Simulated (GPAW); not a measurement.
# Te K ELNES/XANES of zinc-blende (ZnTe)₁₋ₓ(CdTe)ₓ at x = 0.875 from DFT, part 2 of 2

What does the Te K edge look like in zinc-blende (ZnTe)₁₋ₓ(CdTe)ₓ at x = 0.875?

GPAW 26.7.0; X-ray absorption from dipole matrix elements to empty bands, plane-wave PAW LDA.

So far. Step 3 (The field without a hole): The mesh shows a gap of 0.51 eV. The excited electron is kept all the same, so that all members of the series, with or without a gap, are treated alike.

### Step 5. Spectrum with XCH, Te atom 2

The holes are 9.1 Å apart. In GPAW the data set carries the hole's charge, so charge=0 means a charged cell and charge=-1 a neutral one. The excited electron is kept in the cell, where it fills the lowest empty states and screens the hole. After the field has converged, empty bands are computed with the density fixed and the dipole matrix elements are summed.

The absorber has 1 Zn at 2.67 Å and 3 Cd at 2.82 Å (distorted tetrahedral).

Contents of xas.py:

```python
import numpy as np
from ase import Atoms
from ase.parallel import parprint, paropen
from gpaw import GPAW, PW, FermiDirac, Mixer, MixerDif, setup_paths
from gpaw.test import gen
setup_paths.insert(0, '.')
gen('Te', name='fch1s', xcname='LDA', corehole=(1, 0, 1), write_xml=True)
from gpaw.mpi import world
world.barrier()

atoms = Atoms('ZnTeCdTeCdTeCdTeCdTeCdTeCdTeCdTe',
    cell=[[0, 6.433875, 6.433875],
     [6.433875, 0, 6.433875],
     [6.433875, 6.433875, 0]],
    scaled_positions=[[0.9987406, 0.0021202, 0.0010694],
     [0.1206414, 0.1197304, 0.120901],
     [0.0029493, 0.001727, 0.5005726],
     [0.1218425, 0.1208009, 0.6410507],
     [0.0017753, 0.4989662, 0.0027067],
     [0.1199099, 0.6416006, 0.120321],
     [0.0021131, 0.4999294, 0.4989811],
     [0.1246956, 0.6257788, 0.6266593],
     [0.5002096, 0.0000978, 0.9990805],
     [0.6396109, 0.1205303, 0.1190777],
     [0.5013289, 0.0004187, 0.4981774],
     [0.6264874, 0.1255779, 0.6237135],
     [0.4991391, 0.4996912, 0.000685],
     [0.6253422, 0.6242822, 0.1254617],
     [0.4989589, 0.5006552, 0.5004869],
     [0.6260902, 0.6245174, 0.6246079]],
    pbc=True)
atoms.calc = calc = GPAW(legacy_gpaw=True, mode=PW(400, force_complex_dtype=True), xc='LDA', setups={1: 'fch1s'},
    kpts={'size': (3, 3, 3), 'gamma': True}, occupations=FermiDirac(0.04),
    charge=-1, mixer=Mixer(0.1, 5, 50), maxiter=150,
    convergence={'density': 0.0001, 'eigenstates': 1e-6}, txt='scf.txt')
energy = atoms.get_potential_energy() + calc.get_reference_energy()
ef = calc.get_fermi_level()
out = dict(energy=energy, fermi=ef, forces=atoms.get_forces().tolist())
parprint(f'all-electron energy {energy:.4f} eV, Fermi level {ef:.4f} eV')
ev = np.array([[calc.get_eigenvalues(k, s) for k in range(len(calc.get_ibz_k_points()))] for s in range(calc.get_number_of_spins())])
out['homo'], out['lumo'], out['counts'] = ev[ev < ef].max(), ev[ev > ef].min(), sorted(set((ev < ef).sum((0, 2)).tolist()))
out['filled'] = (ev[:, 0] < ef).sum(1).tolist()

from ase.units import Ha
from gpaw.xas import dipole_matrix_elements
nb = int(calc.get_number_of_electrons() / 2) + 271
top, nb = nb, nb + 8 + nb // 12
nscf = calc.fixed_density(kpts={'size': (3, 3, 3), 'gamma': True}, nbands=nb,
    convergence={'bands': top, 'eigenstates': 5e-3}, maxiter=60, txt='nscf.txt')
cell = atoms.cell.array
ops = [cell.T @ U.T @ np.linalg.inv(cell.T) for U in nscf.wfs.kd.symmetry.op_scc]
filled = [72]  # bands filled in the ground state, by spin
E = np.arange(-6, 30, 0.1)
fwhm = np.interp(E, [4, 25], [9.89, 9.89])
Y, X, zero, highest = 0, 0, 1e9, 1e9
for spin in range(nscf.get_number_of_spins()):
    wfs = nscf.wfs
    mine = wfs.bd.get_slice()  # this rank's bands
    A = dipole_matrix_elements(wfs.setups[1])
    eps = np.zeros((wfs.kd.nibzkpts, nb))
    d = np.zeros((3, A.shape[1], wfs.kd.nibzkpts, nb), complex)
    for kpt in wfs.kpt_u:
        if kpt.s == spin and 1 in kpt.P_ani:
            eps[kpt.k, mine] = kpt.eps_n * Ha
            d[:, :, kpt.k, mine] = (kpt.weight * wfs.nspins / 2) ** 0.5 * np.inner(A, kpt.P_ani[1])
    world.sum(eps)
    world.sum(d)
    T = np.einsum('amkn,bmkn->abkn', d, d.conj()).real
    T = sum(np.einsum('ai,ijkn,bj->abkn', R, T, R) for R in ops) / len(ops)
    empty = np.ones_like(eps, bool) & (np.arange(nb) >= filled[spin])
    zero, highest = min(zero, eps[empty].min()), min(highest, eps[:, top - 1].min())
    lines = [(eps, T, empty)] if spin == 0 else lines + [(eps, T, empty)]
for eps, T, empty in lines:
    f = np.einsum('aakn->akn', T).reshape(3, -1)
    x = eps.ravel() - zero
    w = np.interp(x, E, fwhm) / 2.35482
    g = np.exp(-0.5 * ((E[:, None] - x) / w) ** 2) / (w * (2 * np.pi) ** 0.5)
    Y = Y + (f * empty.ravel()) @ g.T
    X = X + (f * ~empty.ravel()) @ g.T
out.update(E=E.round(2).tolist(), xas=Y.tolist(), xes=X.tolist(), zero=zero, valid=highest - zero, nk=len(eps), nb=nb)
for i in range(0, len(E), 10):
    parprint(f'{E[i]:7.2f}', *(f'{v:10.3e}' for v in Y[:, i]))
import json
with paropen('out.json', 'w') as f:
    json.dump(out, f)
```

Run with:

```sh
OMP_NUM_THREADS=1 mpirun -n 4 gpaw python xas.py
```

Numbers of over 12 decimals in the logs are rounded to 6 here.

The log of the run:

```text
Input parameters:
  charge: -1
  convergence: {density: 0.0001,
                eigenstates: 1e-06}
  kpts: {gamma: True,
         size: (3, 3, 3)}
  maxiter: 150
  mixer: {backend: pulay,
          beta: 0.1,
          method: separate,
          nmaxold: 5,
          weight: 50}
  mode: {ecut: 400.0,
         force_complex_dtype: True,
         name: pw}
  occupations: {fixmagmom: False,
                name: fermi-dirac,
                width: 0.04}
  setups: {1: fch1s}

Initialize ...

[... PAW data sets ...]

Reference energy: -2558254.467695  # eV

Spin-paired calculation

[... convergence settings ...]
Symmetries present (total): 1
  [... symmetry matrices ...]

27 k-points: 3 x 3 x 3 Monkhorst-Pack grid
14 k-points in the irreducible part of the Brillouin zone
       k-points in crystal coordinates                weights
   0:     0.00000000    0.00000000    0.00000000          1/27
   1:     0.00000000    0.00000000    0.33333333          2/27
   2:     0.00000000    0.33333333   -0.33333333          2/27
   3:     0.00000000    0.33333333    0.00000000          2/27
   4:     0.00000000    0.33333333    0.33333333          2/27
   5:     0.33333333   -0.33333333   -0.33333333          2/27
   6:     0.33333333   -0.33333333    0.00000000          2/27
   7:     0.33333333   -0.33333333    0.33333333          2/27
   8:     0.33333333    0.00000000   -0.33333333          2/27
   9:     0.33333333    0.00000000    0.00000000          2/27
          ...
  13:     0.33333333    0.33333333    0.33333333          2/27

Wave functions: Plane wave expansion
  Cutoff energy: 400.000 eV
  Number of coefficients (min, max): 9653, 9721
  Pulay-stress correction: 0.000000 eV/Ang^3 (de/decut=0.000000)
  Using FFTW library
  Wavefunction extrapolation:
    Improved wavefunction reuse through dual PAW basis

Occupation numbers: Fermi-Dirac:
  width: 0.0400  # eV

Eigensolver
   Davidson(niter=2)

Densities:
  Coarse grid: 42*42*42 grid
  Fine grid: 84*84*84 grid
  Total Charge: 0.000000

Density mixing:
  Method: separate
  Backend: pulay
  Linear mixing parameter: 0.1
  old densities: 5
  Width of damping distribution: 1.1
  Damping of long wavelength oscillations: 50

[... Hamiltonian set-up ...]
Number of atoms: 16
Number of atomic orbitals: 104
Number of bands in calculation: 91
Number of valence electrons: 145
Bands to converge: occupied

... initialized

Initializing position-dependent things.

Density initialized from atomic densities
Creating initial wave functions:
  91 bands from LCAO basis set

                                Te

                      Te
           Zn              Cd
                 Cd     Te
              Te             Cd
                              Te
                   CTe
                         Cd

               Cd     Te

            Te   Cd

Atomic positions and initial magnetic moments

Positions:
   0 Zn     0.020521    6.432653    6.439413    ( 0.0000,  0.0000,  0.0000)
   1 Te     1.548192    1.554054    1.546522    ( 0.0000,  0.0000,  0.0000)
   2 Cd     3.231733    3.239597    0.030087    ( 0.0000,  0.0000,  0.0000)
   3 Te     4.901658    4.908359    1.561137    ( 0.0000,  0.0000,  0.0000)
   4 Cd     3.227701    0.028837    3.221708    ( 0.0000,  0.0000,  0.0000)
   5 Te     4.902108    1.545616    4.899463    ( 0.0000,  0.0000,  0.0000)
   6 Cd     6.426865    3.223977    3.230079    ( 0.0000,  0.0000,  0.0000)
[...]
13 Te     4.823759    4.830578    8.039927    ( 0.0000,  0.0000,  0.0000)
  14 Cd     6.441223    6.430309    6.431392    ( 0.0000,  0.0000,  0.0000)
  15 Te     8.036716    8.046835    8.046253    ( 0.0000,  0.0000,  0.0000)

Unit cell:
           periodic     x           y           z      points  spacing
  1. axis:    yes    0.000000    6.433875    6.433875    42     0.1769
  2. axis:    yes    6.433875    0.000000    6.433875    42     0.1769
  3. axis:    yes    6.433875    6.433875    0.000000    42     0.1769

  Lengths:   9.098873   9.098873   9.098873
  Angles:   60.000000  60.000000  60.000000

Effective grid spacing dv^(1/3) = 0.1930

iter:   1   -62.060693
iter:   2   -60.595067   -0.89  -1.28
iter:   3   -58.492730   -1.21  -1.34
iter:   4   -58.462940   -2.77  -1.59
iter:   5   -58.438554c  -2.67  -1.60
iter:   6   -58.349733   -2.51  -1.98
iter:   7   -58.339979   -3.90  -2.42
iter:   8   -58.339920c  -4.65  -2.83
iter:   9   -58.339548c  -4.93  -3.09
iter:  10   -58.339475c  -5.77  -3.38
iter:  11   -58.339449c  -6.06c -3.54
iter:  12   -58.339439c  -6.43c -3.72
iter:  13   -58.339446c  -7.11c -3.80
iter:  14   -58.339444c  -7.65c -3.84
iter:  15   -58.339434c  -7.14c -3.97
iter:  16   -58.339434c  -7.53c -4.37c

Converged after 16 iterations.

Dipole moment: (-42.054178, -42.734521, -42.785840) |e|*Ang

Energy contributions relative to reference atoms: (reference = -2558254.467695)

Kinetic:       +144.726192
Potential:     -135.676529
External:        +0.000000
XC:             -69.306450
Entropy (-ST):   -0.011077
Local:           +1.922893
SIC:             +0.000000
--------------------------
Free energy:    -58.344972
Extrapolated:   -58.339434

Showing only first 2 kpts
 Kpt  Band  Eigenvalues  Occupancy
  0    70      3.44809    2.00000
  0    71      3.46286    2.00000
  0    72      3.78140    2.00000
  0    73      4.93983    1.98217

  1    70      3.25628    2.00000
  1    71      3.25890    2.00000
  1    72      4.72968    1.99991
[...]
Fermi level: 5.12826

No gap
No difference between direct/indirect transitions

Forces in eV/Ang:
  0 Zn   -0.46478   -0.43722   -0.44220
  1 Te   -0.04828   -0.04975   -0.05694
  2 Cd    0.43443    0.41671   -0.35582
  3 Te    0.01422    0.01151    0.07200
  4 Cd    0.43556   -0.36584    0.42027
  5 Te    0.01901    0.07902    0.03138
  6 Cd   -0.02874   -0.03195   -0.04388
[...]
13 Te    0.00245    0.00594   -0.03650
 14 Cd    0.02409    0.04260    0.04221
 15 Te    0.02154    0.00613    0.00967
Scalar-relativistic atomic LDA calculation for Te (Tellurium, Z=52)
Core hole in 1s state (1s occupation: 1.0)
750 radial gridpoints.
|------------------------------------------------|
|------------------------------------------------|
[... the atom generator's iteration count ...]

Energy contributions:
-------------------------
Kinetic:    +5831.321357
XC:          -153.513662
Potential: -11291.352197
-------------------------
Total:      -5613.544503

state      eigenvalue         ekin         rmax
-----------------------------------------------
1s^1.0 : -1185.210848  1493.397688        0.018
2s^2.0 :  -184.998891   318.100813        0.100
2p^6.0 :  -168.074627   302.795167        0.080
3s^2.0 :   -37.640471    92.789286        0.288
3p^6.0 :   -31.872313    86.742867        0.280
3d^10.0:   -22.685311    79.709545        0.231
4s^2.0 :    -6.878637    26.496093        0.685
4p^6.0 :    -5.026799    23.022209        0.715
4d^10.0:    -2.212504    16.857816        0.777
5s^2.0 :    -0.963070     4.683437        1.695
5p^4.0 :    -0.571806     3.187339        1.973
-----------------------------------------------
(units: Bohr and Hartree)

Generating PAW setup
Kinetic energy of the core from tauc = 5969.273166888067
Cutoffs:
rc(s)=2.230
rc(p)=2.260
rc(d)=2.340
rc(vbar)=2.160
rc(comp)=2.160
rc(nct)=2.340

Kinetic energy of the core states: 5809.205126
Charge: 1.0
Core electrons: 45.0
Valence electrons: 6.0
Pseudo-core charge: 1.309408
Shape function alpha=2.143
Pseudo-electron charge 8.249732
state    eigenvalue         norm
--------------------------------
5s(2) :    -0.963070     1.337789
*s    :     0.036930
5p(4) :    -0.571806     1.066187
*p    :     0.428194
*d    :     0.000000
--------------------------------

Diagonalizing with gridspacing h=0.050

state   all-electron     PAW
-------------------------------
5s:      -0.963070    -0.968339
5p:      -0.571806    -0.574561
*d:                   -0.150635
*f:                   -0.022715
-------------------------------
all-electron energy -2558312.8071 eV, Fermi level 5.1283 eV
[...]
27.00  1.241e-08  1.240e-08  1.239e-08
  28.00  1.234e-08  1.234e-08  1.232e-08
  29.00  1.214e-08  1.214e-08  1.212e-08
```

Elapsed: 5.4 min, on 4 MPI ranks of AMD EPYC 7B13 (Zen 3), shared host; peak memory 0.9 GiB; 22 min of CPU time.

The Te K spectrum, Te atom 2, excited-electron core hole (neutral cell) (energy from the bottom of the conduction band, which holds the excited electron; intensity scaled to a mean of 1 over the first 20 eV):

```csv
E (eV),intensity
-2.0,0.34
-1.0,0.45
0.0,0.58
1.0,0.70
2.0,0.82
3.0,0.93
4.0,1.02
5.0,1.08
6.0,1.11
7.0,1.12
8.0,1.11
9.0,1.09
10.0,1.06
11.0,1.04
12.0,1.01
13.0,1.00
14.0,1.00
15.0,1.00
16.0,1.00
17.0,1.01
18.0,1.02
19.0,1.02
20.0,1.02
21.0,1.02
22.0,1.02
23.0,1.01
24.0,1.02
25.0,1.02
26.0,1.02
27.0,1.02
28.0,1.02
29.0,1.00
```

Main maxima below 24 eV (height): 7.0 eV (1.12). A K edge sees empty p states on the absorber.

The energy difference (zero at 31877 eV) isn't read as a photon energy: for so heavy an absorber the terms left out (the hole's spin, the functional's error) amount to tens of eV or more.

### Step 6. Reference energy of the cell

The absorbing element, whose data set is made anew, changes for the next run, so it gets a reference energy of its own.

Contents of scf.py:

```python
import numpy as np
from ase import Atoms
from ase.parallel import parprint, paropen
from gpaw import GPAW, PW, FermiDirac, Mixer, MixerDif, setup_paths
from gpaw.test import gen
setup_paths.insert(0, '.')
gen('Zn', name='nch1s', xcname='LDA', corehole=(1, 0, 0), write_xml=True)
from gpaw.mpi import world
world.barrier()

atoms = Atoms('ZnTeCdTeCdTeCdTeCdTeCdTeCdTeCdTe',
    cell=[[0, 6.433875, 6.433875],
     [6.433875, 0, 6.433875],
     [6.433875, 6.433875, 0]],
    scaled_positions=[[0.9987406, 0.0021202, 0.0010694],
     [0.1206414, 0.1197304, 0.120901],
     [0.0029493, 0.001727, 0.5005726],
     [0.1218425, 0.1208009, 0.6410507],
     [0.0017753, 0.4989662, 0.0027067],
     [0.1199099, 0.6416006, 0.120321],
     [0.0021131, 0.4999294, 0.4989811],
     [0.1246956, 0.6257788, 0.6266593],
     [0.5002096, 0.0000978, 0.9990805],
     [0.6396109, 0.1205303, 0.1190777],
     [0.5013289, 0.0004187, 0.4981774],
     [0.6264874, 0.1255779, 0.6237135],
     [0.4991391, 0.4996912, 0.000685],
     [0.6253422, 0.6242822, 0.1254617],
     [0.4989589, 0.5006552, 0.5004869],
     [0.6260902, 0.6245174, 0.6246079]],
    pbc=True)
atoms.calc = calc = GPAW(legacy_gpaw=True, mode=PW(400, force_complex_dtype=True), xc='LDA', setups={0: 'nch1s'},
    kpts={'size': (3, 3, 3), 'gamma': True}, occupations=FermiDirac(0.02),
    charge=0, mixer=Mixer(0.1, 5, 50), maxiter=150,
    convergence={'density': 0.0001, 'eigenstates': 1e-6}, txt='scf.txt')
energy = atoms.get_potential_energy() + calc.get_reference_energy()
ef = calc.get_fermi_level()
out = dict(energy=energy, fermi=ef, forces=atoms.get_forces().tolist())
parprint(f'all-electron energy {energy:.4f} eV, Fermi level {ef:.4f} eV')
ev = np.array([[calc.get_eigenvalues(k, s) for k in range(len(calc.get_ibz_k_points()))] for s in range(calc.get_number_of_spins())])
out['homo'], out['lumo'], out['counts'] = ev[ev < ef].max(), ev[ev > ef].min(), sorted(set((ev < ef).sum((0, 2)).tolist()))
out['filled'] = (ev[:, 0] < ef).sum(1).tolist()
import json
with paropen('out.json', 'w') as f:
    json.dump(out, f)
```

Run with:

```sh
OMP_NUM_THREADS=1 mpirun -n 4 gpaw python scf.py
```

The log of the run:

```text
Input parameters:
  convergence: {density: 0.0001,
                eigenstates: 1e-06}
  kpts: {gamma: True,
         size: (3, 3, 3)}
  maxiter: 150
  mixer: {backend: pulay,
          beta: 0.1,
          method: separate,
          nmaxold: 5,
          weight: 50}
  mode: {ecut: 400.0,
         force_complex_dtype: True,
         name: pw}
  occupations: {fixmagmom: False,
                name: fermi-dirac,
[...]
*s    :     0.771506
4p(0) :    -0.045217     1.008310
*p    :     0.954783
3d(10):    -0.383140     0.154691
*d    :     0.616860
--------------------------------

Diagonalizing with gridspacing h=0.050

state   all-electron     PAW
-------------------------------
4s:      -0.228494    -0.228671
4p:      -0.045217    -0.045275
3d:      -0.383140    -0.383726
*f:                    0.072913
-------------------------------
all-electron energy -2590189.5099 eV, Fermi level 3.7381 eV
[key lines of the parts left out:]
Converged after 14 iterations.
Dipole moment: (-41.167055, -41.855365, -41.897881) |e|*Ang
Free energy:    -49.872449
Fermi level: 3.73810
```

The job ended after 79 s (4 MPI ranks; peak memory 0.42 GiB; 5.2 min of CPU time).

Reference energy: -2590189.510 eV with the cores included.

### Step 7. Spectrum with XCH, Zn atom 1

The holes are 9.1 Å apart. The excited electron is kept in the cell, where it fills the lowest empty states and screens the hole. After the field has converged, empty bands are computed with the density fixed and the dipole matrix elements are summed.

The absorber has 3 Te at 2.67 Å and 1 Te at 2.68 Å (tetrahedral).

Edit xas.py of step 5 so:

```diff
@@ -6,3 +6,3 @@
 setup_paths.insert(0, '.')
-gen('Te', name='fch1s', xcname='LDA', corehole=(1, 0, 1), write_xml=True)
+gen('Zn', name='fch1s', xcname='LDA', corehole=(1, 0, 1), write_xml=True)
 from gpaw.mpi import world
@@ -31,3 +31,3 @@
     pbc=True)
-atoms.calc = calc = GPAW(legacy_gpaw=True, mode=PW(400, force_complex_dtype=True), xc='LDA', setups={1: 'fch1s'},
+atoms.calc = calc = GPAW(legacy_gpaw=True, mode=PW(400, force_complex_dtype=True), xc='LDA', setups={0: 'fch1s'},
     kpts={'size': (3, 3, 3), 'gamma': True}, occupations=FermiDirac(0.04),
@@ -53,3 +53,3 @@
 E = np.arange(-6, 30, 0.1)
-fwhm = np.interp(E, [4, 25], [9.89, 9.89])
+fwhm = np.interp(E, [4, 25], [1.67, 3.5])
 Y, X, zero, highest = 0, 0, 1e9, 1e9
@@ -58,3 +58,3 @@
     mine = wfs.bd.get_slice()  # this rank's bands
-    A = dipole_matrix_elements(wfs.setups[1])
+    A = dipole_matrix_elements(wfs.setups[0])
     eps = np.zeros((wfs.kd.nibzkpts, nb))
@@ -62,5 +62,5 @@
     for kpt in wfs.kpt_u:
-        if kpt.s == spin and 1 in kpt.P_ani:
+        if kpt.s == spin and 0 in kpt.P_ani:
             eps[kpt.k, mine] = kpt.eps_n * Ha
-            d[:, :, kpt.k, mine] = (kpt.weight * wfs.nspins / 2) ** 0.5 * np.inner(A, kpt.P_ani[1])
+            d[:, :, kpt.k, mine] = (kpt.weight * wfs.nspins / 2) ** 0.5 * np.inner(A, kpt.P_ani[0])
     world.sum(eps)
```

Run with:

```sh
OMP_NUM_THREADS=1 mpirun -n 4 gpaw python xas.py
```

The log of the run:

```text
Input parameters:
  charge: -1
  convergence: {density: 0.0001,
                eigenstates: 1e-06}
  kpts: {gamma: True,
         size: (3, 3, 3)}
  maxiter: 150
  mixer: {backend: pulay,
          beta: 0.1,
          method: separate,
          nmaxold: 5,
          weight: 50}
  mode: {ecut: 400.0,
         force_complex_dtype: True,
         name: pw}
  occupations: {fixmagmom: False,
[...]
*d    :    -0.035193
--------------------------------

Diagonalizing with gridspacing h=0.050

state   all-electron     PAW
-------------------------------
4s:      -0.603317    -0.603615
4p:      -0.343743    -0.343956
3d:      -1.035193    -1.035651
*f:                   -0.018332
-------------------------------
all-electron energy -2580516.8015 eV, Fermi level 5.0578 eV
[...]
28.00  1.510e-07  1.509e-07  1.509e-07
  29.00  1.374e-07  1.373e-07  1.373e-07
[key lines of the parts left out:]
Converged after 15 iterations.
Dipole moment: (-41.274821, -41.877279, -41.946284) |e|*Ang
Free energy:    -56.847597
Fermi level: 5.05779
```

Run time: 5.7 min. Hardware: 4 MPI ranks; peak memory 0.88 GiB; 23 min of CPU time.

The Zn K spectrum, Zn atom 1, excited-electron core hole (neutral cell) (energy from the bottom of the conduction band, which holds the excited electron; intensity scaled to a mean of 1 over the first 20 eV):

```csv
E (eV),intensity
-2.00,0.00
-1.25,0.00
-0.50,0.01
0.25,0.05
1.00,0.19
1.75,0.51
2.50,0.98
3.25,1.43
4.00,1.80
4.75,1.95
5.50,1.62
6.25,1.26
7.00,1.08
7.75,1.03
8.50,1.09
9.25,1.22
10.00,1.33
10.75,1.28
11.50,1.03
12.25,0.81
13.00,0.78
13.75,0.82
14.50,0.77
15.25,0.69
16.00,0.69
16.75,0.77
17.50,0.84
18.25,0.88
19.00,0.89
19.75,0.90
20.50,0.91
21.25,0.91
22.00,0.89
22.75,0.85
23.50,0.84
24.25,0.87
25.00,0.94
25.75,1.01
26.50,1.03
27.25,0.99
28.00,0.92
28.75,0.85
29.50,0.82
```

Main maxima below 29 eV (height): 4.6 eV (1.97), 10.2 eV (1.34), 13.8 eV (0.82), 21.0 eV (0.92) and 26.4 eV (1.03). 

The total-energy difference is 9672.71 eV. One term is added: -30.82 eV, since the hole is spin-paired here and a spin-polarised one costs that much less in the free atom (computed apart). The photon energy is then 9641.89 eV. The tabulated edge of the element is 9659 eV. The functional leaves an error in such absolute values: in the free atom LDA prices this hole 19.1 eV below PBE (computed apart), and PBE is itself good to a few eV.

### Step 8. Summary of results

```
absorber and edge             : Te K, atom 2 of the ground-state input (counted from 1)
surroundings                  : 1 Zn at 2.67 Å and 3 Cd at 2.82 Å (distorted tetrahedral)
highest intensity below 24 eV : 7.0 eV above the zero, height 1.12
```

In words: The Te K edge of atom 2, with 1 Zn at 2.67 Å and 3 Cd at 2.82 Å (distorted tetrahedral), has its highest intensity of the first 24 eV at 7.0 eV above the zero, 1.1 times the mean level of the first 20 eV (Gaussian full width 9.89 eV). The script folds with a Gaussian, whereas the core hole's own line is a Lorentzian, so the onset is too steep and the first peak too high. Lifetime broadening is put in by hand, and intensities beyond about 20 eV depend on it and on the partial waves.

[Banner, clock and machine lines of the logs are left out without a mark of their own.]

[Logs are printed without paths, hosts, clocks, repeated set-up lines and the standing remarks that a program may print on its own settings, such as how far it seeks lower states.]

[Hosts, paths, dates, database ids (printed as entryN), source tags and the programs' standing remarks are cut or masked in the printed files.]

[Lists of maxima count a maximum above −3 eV only where it reaches 4 % of the highest in the window and stands out from its surroundings by 2 % of it (1.5 % where it reaches 55 %); shoulders and weaker maxima are passed over, and of the rest the first, up to two pre-edge ones and the few strongest are named.]
